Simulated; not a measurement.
# Li(100): dipole of the cell against applied field, fitted and tested on a withheld row

System: Li(100), 7 Li in the cell. Cell as run: a = 3.490, b = 3.490, c = 28.470 Å, angles 90.0, 90.0, 90.0°, 7 atoms. From the study “How Li(100) screens a field”.

Method: plane-wave DFT, r2SCAN, built-in PAW; screening of a field by a metal slab. The program's warnings: xc potential rough in thin density. The atoms are held at bulk positions with the tabulated experimental lattice constant.

Computed values, one withheld:

```
applied field (V/Å)  dipole of the cell (e·Å)
               -0.1                   -0.0983
              -0.03                   -0.0295
                  0                    0.0000
               0.03                    0.0295
                0.1                         ?
               0.15                    0.1476
```

What dipole of the cell should the row at applied field = 0.1 V/Å hold? Fit a suitable law to the other rows.

**Law.** In a weak field the induced dipole is proportional to the field, so the points should lie on a straight line whose intercept is the permanent dipole. In symbols, p = c0 + c1 F, with dipole of the cell in e·Å.

**Fit.** Least squares on 5 rows: the means are 0.01 for F and 0.00986 for the value; the sums about the means are Sxx = 0.0338 and Sxy = 0.033247. So c1 = Sxy/Sxx = 0.983639 and c0 = 0.00986 − c1 × 0.01 = 2.3609e-5.

| applied field (V/Å) | computed | fit | computed − fit |
| --- | --- | --- | --- |
| -0.1 | -0.0983 | -0.09834 | 0.00004 |
| -0.03 | -0.0295 | -0.02949 | -0.00001 |
| 0 | 0.0000 | 0.00002 | -0.00002 |
| 0.03 | 0.0295 | 0.02953 | -0.00003 |
| 0.15 | 0.1476 | 0.14757 | 0.00003 |

The slope, 0.984 e Å²/V, is the response of the cell; times 14.40 eV Å it is a polarisability volume α of 14.2 Å³. Over the cell's area of 12.18 Å², 4πα/A = 14.6 Å, which in a slab model is d (1 − 1/ε).

**Prediction.** At applied field = 0.1 V/Å the law predicts 0.09839 e·Å. The computed value is 0.0983 e·Å, 0.00009 below the prediction (0.1 % of it). The row lies between fitted rows, so this is an interpolation. The miss is 3 times the rms residual of the fit, 0.00003.

Wall times in the study that this comes from, which may hold more runs than are used here (SCF, r2SCAN, Li, 7 atoms, k-mesh 14×14×1, cutoff 500 eV): 6 runs, 14 to 16 s each, on 2 threads of Intel Xeon Platinum 8559C (Emerald Rapids), shared host.

[Logs are printed without paths, hosts, clocks, repeated set-up lines and the standing remarks that a program may print on its own settings, such as how far it seeks lower states.]

[Hosts, paths, dates, database ids (printed as entryN), source tags and the programs' standing remarks are cut or masked in the printed files.]

[Maps of the electrostatic potential energy from the program leave out the sawtooth potential of an applied field or a dipole correction, so their vacuum need not be flat; planar profiles and work functions include it.]
